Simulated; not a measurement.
The crystal is C3N (honeycomb, ordered).

The cell holds 8 atoms: 2 N and 6 C. Cell: a = 4.859 Å, b = 4.859 Å, c = 23.200 Å, α = 90.0°, β = 90.0°, γ = 120.0°. Vacuum lies along c.

```xyz
8
Lattice="4.8594 0.0000 0.0000 -2.4297 4.2084 0.0000 0.0000 0.0000 23.2000" Properties=species:S:1:pos:R:3
N     0.0000    2.8056   11.6000
N     2.4297    1.4028   11.6000
C     0.0000    1.4027   11.6000
C     1.2147    0.7013   11.6000
C    -1.2150    3.5071   11.6000
C     3.6447    0.7013   11.6000
C     1.2150    3.5071   11.6000
C     2.4297    2.8057   11.6000
```

The structure was relaxed with PBE. The runs that relaxed it are not among those shown.

Gaps computed with an electronic-structure code without a self-energy: PBE 0.40 eV and HSE06 1.07 eV.

**Question.** What gap should G0W0 on PBE give (3×3×1 mesh, 325 empty bands, screening to 45 eV, PAW set soft_1 files)?

About 1.10 eV: on its mesh the run moves the gap from 0.61 eV by +0.49 eV. Among the scalar-relativistic levels given, HSE06 is nearest (−0.03 eV). Bands and cutoff are finite, so the gap is not at the basis limit. The miss can reach some tenths of an eV and take either sign; the mesh is an error of its own. The mesh in the plane is coarse for a sheet; gap and any exciton binding can still move on denser ones.

Measured cost of the runs behind these results (C3N, 8 atoms, cutoff 420 eV), all on 4 threads of Arm Neoverse V1, shared host:

| run | level | k-mesh | empty bands | screening cutoff | frequencies | wall time |
| --- | --- | --- | --- | --- | --- | --- |
| SCF and bands | PBE | 6×6×1 | – | – | – | 6.4 s |
| G0W0 | PBE | 3×3×1 | 325 | 45 eV | contour deformation | 29 s |
| SCF and bands | HSE06 | 3×3×1 | – | – | – | 51 s |

[Paths, hosts, dates, memory and timing lines, banners, echoed tables and standing remarks are left out of the program output.]

[Logs are printed without paths, hosts, clocks, repeated set-up lines and the standing remarks that a program may print on its own settings, such as how far it seeks lower states.]

[Runs of the session that timed out or met a known fault of the program may be left out.]

[Cells called generated may have been cut or substituted from an entry of the Crystallography Open Database or the Materials Project.]

[Hosts, paths, dates, database ids (printed as entryN), source tags and the programs' standing remarks are cut or masked in the printed files.]
